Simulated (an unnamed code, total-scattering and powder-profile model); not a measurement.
# GaAs₂Pb: G(r) from the structure

Space group P-4m2 (no. 115), a = 4.2188 Å, c = 6.3814 Å.

```csv
site,atom,x,y,z
1d,Pb,0,0,1/2
2g,As,0,1/2,0.2084
1b,Ga,1/2,1/2,0
```

A made-up structure: cell and coordinates come from a r2SCAN relaxation of a made-up starting structure.

Simulated PDF in the usual small-box form: Gaussian pair peaks weighted by bi bj/⟨b⟩² (atomic numbers for X-rays), the baseline −4πρ₀r, resolution damping and a Fourier cut at Qmax. Settings: X-ray weights (bi = Z), Uiso Pb 0.0025, As 0.0043, Ga 0.0036 Å², Qmax 27 Å⁻¹, Qdamp 0.06 Å⁻¹, Qbroad 0 Å⁻¹, δ₂ 2.5 Å², r up to 10.0 Å.

Predict G(r) up to 10 Å.

| maximum (Å) | G (Å⁻²) | heaviest pairs near it |
| --- | --- | --- |
| 2.50 | 1.3 | As–Ga 2.494 Å, 2 per As on average |
| 2.81 | 4.0 | Pb–As 2.813 Å, 4 per Pb on average |
| 4.29 | 6.0 | Pb–Ga 4.368 Å, 8 per Pb on average; Pb–Pb 4.219 Å, 4 per Pb on average; As–As 4.219 Å, 4 per As on average |

Weights bi bj/⟨b⟩² an atom pair: Pb–Pb 3.36, Pb–As 1.35, Pb–Ga 1.27, As–As 0.54, As–Ga 0.51, Ga–Ga 0.48.

Maxima of clear prominence from the shortest distance on, r in Å (G in Å⁻²): 2.50 (1.3), 2.81 (4.0), 4.29 (6.0), 5.02 (5.2), 5.44 (-1.4), 5.97 (1.5), 6.53 (3.2), 6.89 (-1.5), 7.39 (3.4), 7.69 (6.0), 8.45 (0.5), 8.80 (4.8), 9.47 (5.4), 9.79 (-1.0).

Cost of the run (unnamed code, cell relaxation, r2SCAN, GaAs2Pb, 4 atoms, k-mesh 6×6×5, cutoff 500 eV): 43 s of wall time on 4 threads of Arm Neoverse V1, shared host.

[Logs are printed without paths, hosts, clocks, repeated set-up lines and the standing remarks that a program may print on its own settings, such as how far it seeks lower states.]

[A formula made up here can match a known compound.]
